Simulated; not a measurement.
# Li2S/CdF2: short-period superlattices, part 5 of 5

Aim: gap, minibands and decay constants of Li2S/CdF2 superlattices of several periods. The crystals are Li2S fluorite(111) and CdF2 fluorite(111), on a common net of side 3.882 Å (-3.9 % and +0.0 % against typed lattice constants near PBE's). Layer spacings come from each crystal relaxed along the normal on that net, and the joins take bond lengths estimated from both crystals. The stacks are then relaxed. The first steps treat the bulk crystals alone. PBEsol has lattice constants of its own, so the true strain differs.

PBEsol DFT, plane waves, PAW files (the session's first sound run).

So far, gap on the k-mesh (eV): step 3 (band edges, strain -0.0385, crystal Li2S fluorite(111)) 3.09; step 5 (band edges, strain 0, crystal CdF2 fluorite(111)) 2.91; step 7 (band edges of the superlattice, atomic layers of each crystal 3×6, k-mesh 8×8×4) 0.354; step 8 (minibands and complex bands along the stacking, atomic layers of each crystal …) 0.354.

## Step 12: Minibands and complex bands along the stacking, atomic layers of each crystal 9×9, k-mesh 8×8×2

This step: PBEsol DFT, plane waves, PAW files; complex bands by layer matching along the plane's normal.

The whole cell is now the period, so open channels are minibands and Im kz is the decay through the stack.

Input file input.yaml:

```yaml
crystal:
  lattice:
    - [3.882, 0.0, 0.0]
    - [-1.941, 3.3619106175, 0.0]
    - [0.0, 0.0, 19.009767586]
  atoms:
    - { symbol: Li, position: [0.0, 0.0, 0.0255679366] }
    - { symbol: S, position: [0.3333333333, 0.6666666667, 0.056095265] }
    - { symbol: Li, position: [0.6666666667, 0.3333333333, 0.0967063907] }
    - { symbol: Li, position: [0.3333333333, 0.6666666667, 0.1791037133] }
    - { symbol: S, position: [0.6666666667, 0.3333333333, 0.2184786772] }
    - { symbol: Li, position: [0.0, 0.0, 0.2578536411] }
    - { symbol: Li, position: [0.6666666667, 0.3333333333, 0.3402509637] }
    - { symbol: S, position: [0.0, 0.0, 0.3808620894] }
    - { symbol: Li, position: [0.3333333333, 0.6666666667, 0.4113894178] }
    - { symbol: F, position: [0.0, 0.0, 0.5344940144] }
    - { symbol: Cd, position: [0.3333333333, 0.6666666667, 0.5673918311] }
    - { symbol: F, position: [0.6666666667, 0.3333333333, 0.6020514316] }
    - { symbol: F, position: [0.3333333333, 0.6666666667, 0.6836485309] }
    - { symbol: Cd, position: [0.6666666667, 0.3333333333, 0.7184786772] }
    - { symbol: F, position: [0.0, 0.0, 0.7533088235] }
    - { symbol: F, position: [0.6666666667, 0.3333333333, 0.8349059228] }
    - { symbol: Cd, position: [0.0, 0.0, 0.8695655233] }
    - { symbol: F, position: [0.3333333333, 0.6666666667, 0.90246334] }
kpoints:
  mp_grid: { grid: [8, 8, 2] }
scf:
  occupations: { method: fixed }
  max_iter: 120
hamiltonian:
  xc: pbesol
output:
  eigenvalues: true
  transmission:
    leads: [[0, 0]]
    kpoints: [[0.0, 0.0], [0.5, 0.0]]
    e_range: [-1.5, 2.21]
    de: 0.05
```

The run is started by

```bash
> dft run input.yaml --threads 4 --pin off --max-ram 10240MiB --backend cpu --events-out ev --progress --plain --runs-dir out
```

Numbers of over 12 decimals in the logs are rounded to 6 here.

Output:

```text
[...]
Crystal: 18 atoms, lattice volume = 248.095 Å³
Basis set: ecut = 420 eV, 4947 PW (Γ)
Bands: 87, of which v1, the nominal top of the filled ones, is band 69 counted from 1 (68 counted from 0)
Symmetry: 12 space group operations
[...]
k-points: 20 of 128
[...]
SCF iter   1: F=—  HF=-33240.284276 eV  |F-HF|=—  |Δ(HF+E_count)|=         —  Δρ=1.29e-2  dr2=4.41e-1  ethr=1.77e-3  ⟨swp⟩=5.0  Hψ=5517  notcnv=0  defer=320
[...]
SCF iter  10: F=-33240.159933 eV  HF=-33240.159933 eV  |F-HF|=2.78e-8  |Δ(HF+E_count)|=   2.29e-7  Δρ=2.86e-6  dr2=2.53e-8  ethr=7.25e-11  ⟨swp⟩=11.8  Hψ=7690  notcnv=0
SCF 1 converged in 10 iterations: F = -33240.159933 eV  dr2 = 2.53e-8
[...]
transmission: 24 of 48 steps passed
transmission: 48 of 48 steps passed
SCF converged after 10 iterations
Free energy (F): -33240.159933 eV
[...]
Internal energy: -33240.159933 eV  (E = F + TS)
E sigma→0 (E₀):  -33240.159933 eV
Fermi energy:    5.546176 eV
[...]
--- Band table (eV; the first three rows and the last of 20) ---
  k-point 0: bands = [... 65 lower, 5.3113, 5.3113, 5.5462, 5.5462, 6.2536, 7.0779, 8.6903, 10.9025, ... 14 higher]
  k-point 1: bands = [... 65 lower, 5.3113, 5.3113, 5.5462, 5.5462, 6.4621, 6.9036, 8.7461, 10.7358, ... 14 higher]
  k-point 2: bands = [... 65 lower, 5.1175, 5.1472, 5.3673, 5.4477, 6.6768, 7.3052, 8.8839, 11.1911, ... 14 higher]
  k-point 19: bands = [... 65 lower, 4.1153, 4.3175, 4.9840, 5.0946, 9.1277, 9.1278, 10.6551, 10.8675, ... 14 higher]
--- Transmission ---
  basis      : 121 plane waves across, 24 finite elements along
  points     : 2, as listed
[...]
channels       : 0.000000e0 a spin
[...]
slowest decay  : 0.1160 /Å at (0.0000, 0.0000)
```

Elapsed: 12 s, on 4 threads of Intel Xeon Platinum 8488C (Sapphire Rapids), shared host; peak memory 1 GiB.

Numbers from this step:

```
decay constant at the filling level, zone centre          : 0.1160 Å⁻¹
decay constant at the filling level, slowest listed point : 0.116 Å⁻¹
```

Lower lead, k parallel (0, 0); values up to 0.94803 1/Å, a degenerate pair printed once or twice; energies at which all values exceed this have no row. The Im kz of the slowest decaying states by energy, zero at the highest filled level on the SCF mesh:

```
energy (eV)  decay 1 (Å⁻¹)  decay 2 (Å⁻¹)
      -1.50          0.119              -
      -1.40         0.0594              -
      -1.30         0.0257              -
      -1.20          0.100              -
      -1.10          0.122              -
      -1.00          0.131              -
      -0.90          0.133              -
      -0.80          0.130          0.943
      -0.70          0.121          0.929
      -0.60          0.104          0.898
      -0.50         0.0703          0.798
      -0.40          0.828              -
      -0.30         0.0430          0.795
      -0.20         0.0895          0.745
      -0.10          0.109          0.776
       0.00          0.119          0.364
       0.10          0.123          0.812
       0.20          0.123          0.856
       0.30          0.119          0.882
       0.40          0.111          0.899
       0.50         0.0976          0.913
       0.60         0.0749          0.923
       0.70         0.0206          0.931
       0.80          0.938              -
       0.90          0.943              -
       1.00         0.0521          0.947
       1.10         0.0650              -
       1.20         0.0640              -
       1.30         0.0464              -
       1.40              -              -
       1.50              -              -
       1.60         0.0707              -
       1.70          0.105              -
       1.80          0.127              -
       1.90          0.143              -
       2.00          0.154          0.947
       2.10          0.163          0.944
       2.20          0.170          0.941
```

Lower lead, k parallel (0.5, 0); values up to 0.94803 1/Å, a degenerate pair printed once or twice; energies at which all values exceed this have no row. Im kz of the slowest decaying states against energy, zero at the highest filled level on the SCF mesh:

```
energy (eV)  decay 1 (Å⁻¹)  decay 2 (Å⁻¹)  decay 3 (Å⁻¹)
      -1.50          0.329          0.426          0.468
      -1.35          0.339          0.472          0.507
      -1.25          0.362          0.455          0.529
      -1.10          0.368          0.441          0.555
      -1.00          0.361          0.498          0.570
      -0.85          0.333          0.521          0.588
      -0.75          0.284          0.497          0.598
      -0.60          0.291          0.549          0.611
      -0.50          0.321          0.607          0.619
      -0.35          0.309          0.628          0.661
      -0.20          0.318          0.635          0.700
      -0.10          0.382          0.640          0.722
       0.00          0.420          0.643          0.741
       0.05          0.434          0.645          0.750
       0.15          0.458          0.648          0.766
       0.30          0.485          0.651          0.787
       0.40          0.500          0.652          0.799
       0.55          0.517          0.654          0.816
       0.65          0.526          0.654          0.826
       0.80          0.537          0.654          0.840
       0.90          0.543          0.654          0.848
       1.05          0.549          0.652          0.858
       1.20          0.552          0.649          0.867
       1.30          0.553          0.647          0.873
       1.45          0.553          0.643          0.879
       1.55          0.553          0.639          0.883
       1.70          0.551          0.633          0.888
       1.80          0.549          0.629          0.891
       1.95          0.545          0.621          0.894
       2.05          0.542          0.616          0.895
       2.20          0.538          0.607          0.896
```

At the listed wavevectors the last open channel is at -0.35 eV and the next at +0.75 eV on the grid, wider than the gap, since narrow bands can fall between grid energies. At +0.35 eV, the grid energy nearest the filling level (the middle of the gap on the SCF mesh), the slowest state at the listed wavevectors decays with κ = 0.116 Å⁻¹, its amplitude falling by e over 8.6 Å.

## Step 13: A check of the settings

This step: PBEsol DFT, plane waves, PAW files; complex bands by layer matching along the plane's normal; changed: kpoints.mp_grid.grid = [3, 3, 1], scf.eigensolver.kind = "davidson", magnetization = {"spin_polarized": true}.

This run repeats an earlier one, its twin (the minibands run), with four settings changed (starting moments or atoms, kpoints.mp_grid.grid, scf.eigensolver.kind, magnetization.spin_polarized; files written aside). It is meant to test how the run responds to these settings.

Input file input.yaml:

```yaml
crystal:
  lattice:
    - [3.882, 0.0, 0.0]
    - [-1.941, 3.3619106175, 0.0]
    - [0.0, 0.0, 19.009767586]
  atoms:
    - { symbol: Li, position: [0.0, 0.0, 0.0255679366], spin: 0.2 }
    - { symbol: S, position: [0.3333333333, 0.6666666667, 0.056095265], spin: 0.2 }
    - { symbol: Li, position: [0.6666666667, 0.3333333333, 0.0967063907], spin: 0.2 }
    - { symbol: Li, position: [0.3333333333, 0.6666666667, 0.1791037133], spin: 0.2 }
    - { symbol: S, position: [0.6666666667, 0.3333333333, 0.2184786772], spin: 0.2 }
    - { symbol: Li, position: [0.0, 0.0, 0.2578536411], spin: 0.2 }
    - { symbol: Li, position: [0.6666666667, 0.3333333333, 0.3402509637], spin: 0.2 }
    - { symbol: S, position: [0.0, 0.0, 0.3808620894], spin: 0.2 }
    - { symbol: Li, position: [0.3333333333, 0.6666666667, 0.4113894178], spin: 0.2 }
    - { symbol: F, position: [0.0, 0.0, 0.5344940144], spin: 0.2 }
    - { symbol: Cd, position: [0.3333333333, 0.6666666667, 0.5673918311], spin: 0.2 }
    - { symbol: F, position: [0.6666666667, 0.3333333333, 0.6020514316], spin: 0.2 }
    - { symbol: F, position: [0.3333333333, 0.6666666667, 0.6836485309], spin: 0.2 }
    - { symbol: Cd, position: [0.6666666667, 0.3333333333, 0.7184786772], spin: 0.2 }
    - { symbol: F, position: [0.0, 0.0, 0.7533088235], spin: 0.2 }
    - { symbol: F, position: [0.6666666667, 0.3333333333, 0.8349059228], spin: 0.2 }
    - { symbol: Cd, position: [0.0, 0.0, 0.8695655233], spin: 0.2 }
    - { symbol: F, position: [0.3333333333, 0.6666666667, 0.90246334], spin: 0.2 }
kpoints:
  mp_grid: { grid: [3, 3, 1] }
scf:
  occupations: { method: fixed }
  max_iter: 120
  eigensolver: { kind: davidson }
hamiltonian:
  xc: pbesol
output:
  eigenvalues: true
  transmission:
    leads: [[0, 0]]
    kpoints: [[0.0, 0.0], [0.5, 0.0]]
    e_range: [-1.5, 2.21]
    de: 0.05
magnetization:
  spin_polarized: true
```

Output:

```text
Error: inconsistent input (scf.occupations.method, magnetization): a σ = 0 step fill (method: fixed, or a smearing width below the step floor) with no hard lock on the total moment puts the same N_el/2 bands in each spin channel, which gives a total moment of zero, but the starting moments sum to +3.6000 μB; make the starting moments (crystal.atoms[].spin / magnetization.per_species / magnetization.initial_magnetization) sum to zero, or set magnetization.spin_locking.lock_magnetization: hard with an even integer magnetization.initial_magnetization, or use a smearing method with a finite width, such as fermi_dirac
```

It took 0.1 s on 4 threads; peak memory 0.11 GiB.

The program refused the input before any cycle.

The program's message: “Error: inconsistent input (scf.occupations.method, magnetization): a σ = 0 step fill (method: fixed, or a smearing width below the step floor) with no hard lock on the total moment puts the same N_el/ …”

## Step 14: Summary of results

| Item | Value |
| --- | --- |
| gap, 3+6 layers | 0.333 eV |
| gap, 9+9 layers | 0.707 eV |
| least decay at +0.20 eV, listed points, 3+6 layers | 0.088 Å⁻¹ |
| least decay at +0.35 eV, listed points, 9+9 layers | 0.116 Å⁻¹ |

What this shows: The gap is smallest for 3+6 layers and largest for 9+9, a spread of 0.37 eV (0.333 to 0.707 eV). Both layers differ between these two. A semilocal functional narrows gaps.

[Logs are printed without paths, hosts, clocks, repeated set-up lines and the standing remarks that a program may print on its own settings, such as how far it seeks lower states.]

[Hosts, paths, dates, database ids (printed as entryN), source tags and the programs' standing remarks are cut or masked in the printed files.]
